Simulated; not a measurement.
# What TaO2 monolayer (1T) distorts into

Which phase does TaO2 monolayer (1T) fall into along its unstable mode, and how much energy does it gain?

Program: an electronic-structure code. Level of theory: DFT PBE, scalar-relativistic, plane waves, PAW. Results are calculated unless marked as measured.

Report form: the programs' logs are mostly left out.

## Step 1: Set-up

The cell holds 3 atoms: 1 Ta and 2 O. Its edges and angles: a = 3.043 Å, b = 3.043 Å, c = 28.308 Å, α = 90.0°, β = 90.0°, γ = 120.0°. Vacuum lies along c.

## Step 2: Response at finite wavevector

The cell comes from relaxations at this level that are not shown. Stability and thermal properties need the whole zone. Linear response on a 6×6×1 q mesh gives force constants as far as a supercell of that size would.

File input.yaml:

```yaml
crystal:
  lattice:
    - [3.0429277057, 0.0, 0.0]
    - [-1.5214638529, 2.635252695, 0.0]
    - [0.0, 0.0, 28.308]
  atoms:
    - { symbol: Ta, position: [0.0, 0.0, 0.3532570298] }
    - { symbol: O, position: [0.3333333333, 0.6666666667, 0.392836811] }
    - { symbol: O, position: [0.6666666667, 0.3333333333, 0.3136772486] }
  periodic: [true, true, false]
kpoints:
  mp_grid: { grid: [18, 18, 1] }
hamiltonian:
  xc: pbe
scf:
  occupations: { method: methfessel_paxton, width: 0.15 }
output:
  eigenvalues: true
phonons:
  method: dfpt
  qmesh: [6, 6, 1]
  temperatures: { t_max: 1000, t_step: 50 }
  qpath:
    path:
      - [0.0, 0.0, 0.0]
      - [0.5, 0.0, 0.0]
      - [0.33333333, 0.33333333, 0.0]
      - [0.0, 0.0, 0.0]
    npoints: 10
```

Command:

```sh
$ dft run input.yaml --threads 8 --pin off --max-ram 14336MiB --backend cpu --events-out ev --progress --plain --runs-dir out
```

It took 8.3 min on 8 threads of Arm Neoverse V2, shared host; peak memory 2.7 GiB; 65 min of CPU time.

Numbers from this step:

```yaml
gap_on_the_k_mesh: 0 eV
sum_rule_residual_before_enforcement: 5.27e-5 eV/Å²
lowest_frequency_on_the_path: -320.7 cm⁻¹
point_group: -3m
highest_frequency_on_the_path_or_at_a_solved_wavevector: 593.7 cm⁻¹
area_per_atom: 2.673 Å²
highest_optical_mode_at_the_zone_centre_no_lo_to_term: 593.7 cm⁻¹
lowest_optical_zone_centre_mode: 313.2 cm⁻¹
lowest_mode_on_the_q_mesh_acoustic_modes_at_gamma_apart: -318.7 cm⁻¹
```

Frequencies (cm⁻¹) solved at each irreducible wavevector; negative means imaginary. Frequencies by wavevector, by row:

```
q in reciprocal lattice units  star  mode 1  mode 2  mode 3  mode 4  mode 5  mode 6  mode 7  mode 8  mode 9
                        0 0 0     1       0       0       0   313.2   313.2   316.4   316.4   568.3   593.7
                   0 0.1667 0     6  -171.8   -67.6    22.1   213.5   255.8   284.9   315.9   524.6   553.7
                   0 0.3333 0     6  -318.7   -69.5    49.2   298.9   305.5   329.4     340   476.9   535.5
                     0 -0.5 0     3  -189.6    88.8   103.4   321.6   354.9   383.6   394.8   470.9   530.3
              0.1667 0.1667 0     6  -279.9   -71.9    58.4   215.3   296.3   321.8   328.8   498.2   536.4
              0.1667 0.3333 0    12  -161.6   -81.7    82.2   269.1   319.6   371.4   412.3   476.6   523.6
              0.3333 0.3333 0     2     -16     -16    91.3   303.9   350.2   407.7   407.7   498.4   498.4
```

Interpolated from a 6×6×1 q mesh. Phonon branches along the path, in cm⁻¹:

| point | branch 1 | branch 2 | branch 3 | branch 4 | branch 5 | branch 6 | branch 7 | branch 8 | branch 9 |
| --- | --- | --- | --- | --- | --- | --- | --- | --- | --- |
| Γ | 0 | 0 | 0 | 313 | 313 | 316 | 316 | 568 | 594 |
| halfway | -294 | -106 | 32 | 263 | 270 | 288 | 322 | 493 | 542 |
| M | -190 | 89 | 103 | 322 | 355 | 384 | 395 | 471 | 530 |
| halfway | -102 | -69 | 86 | 298 | 312 | 390 | 422 | 476 | 522 |
| K | -16 | -16 | 91 | 304 | 350 | 408 | 408 | 498 | 498 |
| halfway | -280 | -72 | 58 | 215 | 296 | 322 | 329 | 498 | 536 |
| Γ | 0 | 0 | 0 | 313 | 313 | 316 | 316 | 568 | 594 |

Symmetry leaves 7 wavevectors to solve. The lowest mode among them, the acoustic zeros apart, lies at q = (0, 0.333, 0) and is imaginary, 318.7i cm⁻¹, so the energy falls along it.

## Step 3: The mode frozen in, largest atomic shift 0 Å

The mode followed lies at q = (0, 0.333, 0) with frequency 318.7i cm⁻¹, the softest among the wavevectors solved. At small amplitude the distorted cell has space group no. 12 by a symmetry search on the positions. The undistorted cell that holds it gives the zero of energy on the same k mesh.

System of this step: TaO2 monolayer (1T). The cell holds 9 atoms: 3 Ta and 6 O. Cell: a = 3.043 Å, b = 8.051 Å, c = 28.308 Å, α = 90.0°, β = 90.0°, γ = 79.1°. It derives from TaO2. Vacuum lies along c.

File input.yaml:

```yaml
crystal:
  lattice:
    - [3.0429277057, 0.0, 0.0]
    - [1.5214638528, 7.9057580852, 0.0]
    - [0.0, 0.0, 28.308]
  atoms:
    - { symbol: Ta, position: [0.3333333333, 0.3333333333, 0.3532570298] }
    - { symbol: Ta, position: [0.6666666667, 0.6666666667, 0.3532570298] }
    - { symbol: Ta, position: [0.0, 0.0, 0.3532570298] }
    - { symbol: O, position: [0.8888888889, 0.2222222222, 0.392836811] }
    - { symbol: O, position: [0.2222222222, 0.5555555556, 0.392836811] }
    - { symbol: O, position: [0.5555555556, 0.8888888889, 0.392836811] }
    - { symbol: O, position: [0.4444444444, 0.1111111111, 0.3136772486] }
    - { symbol: O, position: [0.7777777778, 0.4444444444, 0.3136772486] }
    - { symbol: O, position: [0.1111111111, 0.7777777778, 0.3136772486] }
  periodic: [true, true, false]
kpoints:
  mp_grid: { grid: [12, 12, 1] }
hamiltonian:
  xc: pbe
scf:
  occupations: { method: methfessel_paxton, width: 0.15 }
output:
  forces: true
  stress: true
  eigenvalues: true
```

It took 11 s on 8 threads; peak memory 2.4 GiB; 86 s of CPU time.

This run has no spin polarisation although its electron count is odd.

This step gave:

```yaml
energy_from_the_undistorted_cell: 0 meV/atom
```

## Step 4: The mode frozen in, largest atomic shift 0.14 Å

The atoms are moved along the unstable eigenvector, the largest shift by 0.14 Å, with the cell fixed.

File input.yaml:

```yaml
crystal:
  lattice:
    - [3.0429277057, 0.0, 0.0]
    - [1.5214638528, 7.9057580852, 0.0]
    - [0.0, 0.0, 28.308]
  atoms:
    - { symbol: Ta, position: [0.3288589846, 0.3422820309, 0.3532816067] }
    - { symbol: Ta, position: [0.6666666425, 0.6666667151, 0.3532570299] }
    - { symbol: Ta, position: [0.0044742107, -0.0089484214, 0.3532324536] }
    - { symbol: O, position: [0.89457076, 0.21085848, 0.3890437854] }
    - { symbol: O, position: [0.2230394366, 0.5539211267, 0.3947378459] }
    - { symbol: O, position: [0.5490564997, 0.9018870006, 0.3947288707] }
    - { symbol: O, position: [0.4387627992, 0.1224744016, 0.3174702745] }
    - { symbol: O, position: [0.7842768073, 0.4314463853, 0.3117852197] }
    - { symbol: O, position: [0.1102939626, 0.7794120748, 0.3117761829] }
  periodic: [true, true, false]
kpoints:
  mp_grid: { grid: [12, 12, 1] }
hamiltonian:
  xc: pbe
scf:
  occupations: { method: methfessel_paxton, width: 0.15 }
output:
  forces: true
  stress: true
  eigenvalues: true
  write_density: true
  write_potential: true
  elf: true
  volumetric_format: npy
```

It took 17 s on 8 threads; peak memory 2.4 GiB; 2.2 min of CPU time.

Numbers from this step:

```
energy from the undistorted cell : -13.99 meV/atom
```

The energy, extrapolated to zero smearing, is -13.99 meV/atom against the undistorted cell.

## Step 5: Energy along the mode, all amplitudes (two of the runs are shown above)

An imaginary frequency means negative curvature, so the energy should fall and then rise again as anharmonic terms take over.

This step gave:

- depth at the lowest point sampled: 13.99 meV/atom
- largest atomic shift at that point: 0.14 Å

The energy from the parent by largest shift of an atom, one sign:

```
largest shift of an atom, one sign (Å)  energy from the parent (meV/atom)
                                0.0000                                  0
                                0.0400                              -4.06
                                0.0800                              -10.7
                                0.1400                              -14.0
                                0.2200                               11.4
```

Displacement at unit largest shift by atom:

| atom | x (Å) | y (Å) | z (Å) | size |
| --- | --- | --- | --- | --- |
| Ta1 | 0.00 | 0.51 | 0.01 | 0.51 |
| Ta2 | 0.00 | 0.00 | 0.00 | 0.00 |
| Ta3 | 0.00 | -0.51 | -0.01 | 0.51 |
| O4 | 0.00 | -0.64 | -0.77 | 1.00 |
| O5 | 0.00 | -0.09 | 0.38 | 0.39 |
| O6 | 0.00 | 0.73 | 0.38 | 0.83 |
| O7 | 0.00 | 0.64 | 0.77 | 1.00 |
| O8 | 0.00 | -0.73 | -0.38 | 0.83 |
| O9 | 0.00 | 0.09 | -0.38 | 0.39 |

The lowest of the steps tried is at 0.14 Å, 14.0 meV/atom below the parent; the bottom of the well need not coincide with a step.

## Step 6: Relaxation from the frozen mode

Starting from the lowest point found, all atoms and the cell are let go, so that strain and other modes of the same symmetry can join in.

Edit input.yaml of step 4 so:

```diff
@@ -30 +30,6 @@
   volumetric_format: npy
+relax:
+  adjacent_minimum: "off"
+  f_tol: 0.002
+  max_steps: 120
+  cell: { stress_2d_tol: 0.005 }
```

Wall time 3.2 min (8 threads); peak memory 2.4 GiB.

Relaxation path:

| step | energy less that of the first step (eV) | largest force component (eV/Å) | volume (Å³) |
| --- | --- | --- | --- |
| 1 | 0.0000 | 1.4965 | 681.00 |
| 2 | -0.2216 | 0.6859 | 681.55 |
| 3 | -0.2608 | 0.2073 | 684.07 |
| 4 | -0.2700 | 0.1147 | 683.87 |
| 5 | -0.2727 | 0.0332 | 683.51 |
| 6 | -0.2727 | 0.0329 | 683.67 |
| 7 | -0.2731 | 0.0076 | 683.45 |
| 8 | -0.2731 | 0.0035 | 683.50 |
| 9 | -0.2731 | 0.0028 | 683.51 |
| 10 | -0.2731 | 0.0015 | 683.49 |
| 11* | -0.2754 | 0.0014 | 683.49 |
| 12 | -0.2753 | 0.0013 | 683.64 |
| 13* | -0.2754 | 0.0013 | 683.64 |

Relaxation steps marked * repeat the geometry before them on a plane-wave basis chosen anew for their cell, so energy and pressure can jump there.

The run keeps the 4 symmetry operations that it works with, so distortions that break them were not tested.

```
cell as run  before  after  change
      a (Å)   3.043  3.075  +1.0 %
      b (Å)   8.051  8.003  -0.6 %
      γ (°)   79.11  78.93  -0.2 %
```

The atoms that moved most (Å, along periodic axes as changes of fractional coordinates times the final cell, across vacuum about the mean position):

```
atom     dx      dy      dz  length
  O4  0.000   0.135  -0.086   0.160
  O7  0.000  -0.135   0.086   0.160
 Ta3  0.000  -0.074   0.064   0.098
 Ta1  0.000   0.074  -0.064   0.098
  O8  0.000   0.023  -0.042   0.048
  O6  0.000  -0.023   0.042   0.048
  O5  0.000   0.016  -0.006   0.017
  O9  0.000  -0.016   0.006   0.017
```

The relaxed structure:

```cif
data_structure
_symmetry_space_group_name_H-M 'P 1'
_symmetry_Int_Tables_number 1
_cell_length_a 3.0747
_cell_length_b 8.0035
_cell_length_c 28.3080
_cell_angle_alpha 90.000
_cell_angle_beta 90.000
_cell_angle_gamma 78.925
_cell_volume 683.64
loop_
_atom_site_label
_atom_site_type_symbol
_atom_site_fract_x
_atom_site_fract_y
_atom_site_fract_z
_atom_site_occupancy
Ta1 Ta 0.32413 0.35174 0.35104 1
Ta2 Ta 0.66667 0.66667 0.35326 1
Ta3 Ta 0.00920 0.98160 0.35548 1
O4 O 0.88595 0.22810 0.38601 1
O5 O 0.22204 0.55592 0.39453 1
O6 O 0.55054 0.89893 0.39622 1
O7 O 0.44738 0.10524 0.32050 1
O8 O 0.78280 0.43440 0.31029 1
O9 O 0.11129 0.77742 0.31198 1
```

Numbers from this step:

| Item | Value |
| --- | --- |
| area per atom | 2.683 Å² |

ELF in the ab plane at fractional z = 0.351, with atoms of Ta within 0.2 Å of it. It is the smooth field of the valence electrons, not physical close to the nuclei.

Ten even steps from '_' (0.09) to '@' (0.75), each cell a mean:
```
..::##@@%%::____..______++@@@@==
####@@@@**::____..::..__..**%%@@
******==::..__..::::::..__..--++
................................
--------::::......::::::......::
::--==--::....==**%%%%##**--....
__..::::..__--##@@%%####@@@@++..
____________--%%@@++____--%%@@==
..____..____..**@@%%==--++@@@@**
....::::::..__::**%%@@%%@@@@##==
..::::----::::....::--------::..
................................
....::--==----......::::----::..
__--##@@@@@@@@%%==..__::----::..
..**@@%%==::==%%@@++..__..::..__
__++@@%%--__..**@@%%::____..____
__::**@@%%####%%@@##::__..::::..
::....--**######++::__..--++++==
==::______........____..--++**++
::..____..----==--::____..::----
______..--++######++::..________
==--..__::++##%%%%**--..__::==++
%%@@##==..::==****==::..--##@@@@
::++%%@@++..__::::..__..**@@%%==
```
Columns run along a (3.1 Å), rows up along b (8.0 Å). Atoms in or near the plane, at fractional coordinates: Ta at (0.32, 0.35), Ta at (0.67, 0.67), Ta at (0.01, 0.98).

Electrostatic potential energy in the ab plane at fractional z = 0.351, with atoms of Ta within 0.2 Å of it. With pseudopotentials it is smooth inside the atoms' cores, unlike the true potential.

Ten even steps from '_' (-88 eV) to '@' (-7 eV), each cell a mean:
```
____..--++##%%@@@@@@@@%%**==::__
::::--==**##%%@@@@@@@@@@##**++--
********##%%@@@@@@@@@@@@@@%%##**
%%%%%%%%@@@@@@@@@@@@@@@@@@@@@@@@
@@@@@@@@@@@@@@%%%%%%%%%%%%@@@@@@
@@@@@@@@@@@@%%##**++++++**##%%@@
@@@@@@@@@@%%##++==::....--++**%%
%%@@@@@@@@%%##++--________::++**
%%@@@@@@@@@@##**==::______::++**
%%@@@@@@@@@@@@%%**++==--==++**##
@@@@@@@@@@@@@@@@%%%%########%%%%
@@@@@@@@@@@@@@@@@@@@@@@@@@@@@@@@
@@%%%%########%%%%@@@@@@@@@@@@@@
%%##**====--==++##%%@@@@@@@@@@@@
##**==::______::==**%%@@@@@@@@@@
%%**==::________--++##%%@@@@@@@@
%%##**==::....::==**##%%@@@@@@@@
@@@@%%##**++++****##%%@@@@@@@@@@
@@@@@@@@%%%%%%%%%%@@@@@@@@@@@@@@
@@@@@@@@@@@@@@@@@@@@@@@@@@@@@@@@
@@@@@@@@@@@@@@@@@@@@@@@@@@@@@@@@
####%%%%@@@@@@@@@@@@@@@@%%####**
--==++**%%@@@@@@@@@@@@%%##++==--
____::==**%%@@@@@@@@@@##**==::__
```
Columns run along a (3.1 Å; values clipped at the 3rd and 97th percentile), rows up along b (8.0 Å). Atoms in or near the plane, at fractional coordinates: Ta at (0.32, 0.35), Ta at (0.67, 0.67), Ta at (0.01, 0.98).

Valence density in the ab plane at fractional z = 0.351, with atoms of Ta within 0.2 Å of it. It is the smooth field of the valence electrons, not physical close to the nuclei.

Ten even steps from '0' (0.2 e/Å³) to '9' (4.5 e/Å³), each cell a mean:
```
8898410000002599
8886300000000257
3332100000000012
0000000000000000
0000000000000000
0000000134443100
0000001479998520
0000001489879952
0000000369989962
0000000024677531
0000000000111100
0000000000000000
0001111000000000
0136776420000000
0369989962000000
0269978984100000
0136899963100000
0001244321000000
0000000000000000
0000000000000000
0000000000000000
2100000000000112
7642100000001467
8996200000003699
```
Columns run along a (3.1 Å), rows up along b (8.0 Å). Atoms in or near the plane, at fractional coordinates: Ta at (0.32, 0.35), Ta at (0.67, 0.67), Ta at (0.01, 0.98).

The distorted start has space group C2/m; the relaxation ends in C2/m.

(Continued in part 2 of 2.)

[Logs are printed without paths, hosts, clocks, repeated set-up lines and the standing remarks that a program may print on its own settings, such as how far it seeks lower states.]

[Hosts, paths, dates, database ids (printed as entryN), source tags and the programs' standing remarks are cut or masked in the printed files.]
